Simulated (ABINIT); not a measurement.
Records of electronic-structure calculations. Some values are withheld and marked by numbers in brackets.

## Mg3SiS (Pm-3m): zone-centre phonons

The structure is cubic, space group Pm-3m (No. 221). The conventional cell has a = 4.638 Å, b = 4.638 Å, c = 4.638 Å, α = 90.00°, β = 90.00°, γ = 90.00°. Nearest to Si lie 12 Mg at 3.28 Å. S has 6 Mg at 2.32 Å nearest. Mg has 2 S at 2.32 Å and 4 Si at 3.28 Å and 8 Mg at 3.28 Å nearest. Farther neighbours and most contacts between anions are not listed.

```xyz
5
Lattice="4.6380 0.0000 0.0000 0.0000 4.6380 0.0000 0.0000 0.0000 4.6380" Properties=species:S:1:pos:R:3 pbc="T T T"
Si    0.0000    0.0000    0.0000
S     2.3190    2.3190    2.3190
Mg    2.3190    2.3190    0.0000
Mg    2.3190    0.0000    2.3190
Mg    0.0000    2.3190    2.3190
```

| Quantity | Value |
| --- | --- |
| method | DFT LDA, scalar-relativistic, plane waves, HGH norm-conserving pseudopotentials |
| program | ABINIT 10.8.3 |
| settings of one run | cutoff 30 Ha, 6×6×6 k-mesh, nonlocal form Legendre, fermi-dirac occupations, smearing width 0.01 Ha, q point (0, 0, 0), tolvrs 1.00e-10 |
| notes | The structure was built from a prototype and need not be the compound’s stable phase. The program’s warnings: Pseudopotential file pspxc: 1, not equal TO input ixc: 7 
. The HGH files keep few electrons and have no core correction, which is cheap but rough for Mg. In a metal the frequencies hang on the k mesh and the smearing, most of all near Kohn anomalies. |
| space group after relaxation | Pm-3m |
| volume per atom | 20.0 Å³ |
| highest optical zone-centre mode (no LO-TO term) | [1] |
| lowest optical zone-centre mode | [2] |
| imaginary optical modes at the zone centre (no q mesh in this session) | yes |

**Question.** What are the withheld values?

[1] highest optical zone-centre mode (no LO-TO term) (Mg3SiS): 490.1 cm⁻¹. At the LDA level the optical modes of Mg3SiS (Pm-3m) at the zone centre run from 163i to 490 cm⁻¹, so the structure is a saddle point, with 6 modes beyond 10i cm⁻¹ there.
[2] lowest optical zone-centre mode (Mg3SiS): -163.2 cm⁻¹. At the LDA level the optical modes of Mg3SiS (Pm-3m) at the zone centre run from 163i to 490 cm⁻¹, so the structure is a saddle point, with 6 modes beyond 10i cm⁻¹ there.

Wall times in the study that this comes from, which may hold more runs than are used here (ABINIT, LDA, Mg3SiS, 5 atoms), on shared hosts:

| run | k-mesh | cutoff | hardware | runs | wall time |
| --- | --- | --- | --- | --- | --- |
| single point | 4×4×4 | 30 Ha | 4 MPI ranks of Arm Neoverse N1 | 1 | 14 s |
| relax cell and atoms | 4×4×4 | 31 Ha | 4 MPI ranks of Arm Neoverse N1 | 2 | 18 s to 2.8 min each |
| relax cell and atoms | 6×6×6 | 38 Ha | 4 MPI ranks of Arm Neoverse N1 | 1 | 2 min |
| single point | 6×6×6 | 30 Ha | 4 MPI ranks of Arm Neoverse N1 | 1 | 25 s |
| zone-centre linear response | 6×6×6 | 30 Ha | 4 MPI ranks of Arm Neoverse N1 | 1 | 3.3 min |
| zone-centre analysis | 6×6×6 | 30 Ha | 1 thread of Arm Neoverse N1 | 2 | 0.54 to 0.55 s each |

Each time is that of one step. Some steps read the files of earlier runs, which need not all be listed here.

[Host names and launcher messages were left out of these logs when they were recorded.]

[Logs are printed without paths, hosts, clocks, repeated set-up lines and the standing remarks that a program may print on its own settings, such as how far it seeks lower states.]

[Hosts, paths, dates, database ids (printed as entryN), source tags and the programs' standing remarks are cut or masked in the printed files.]
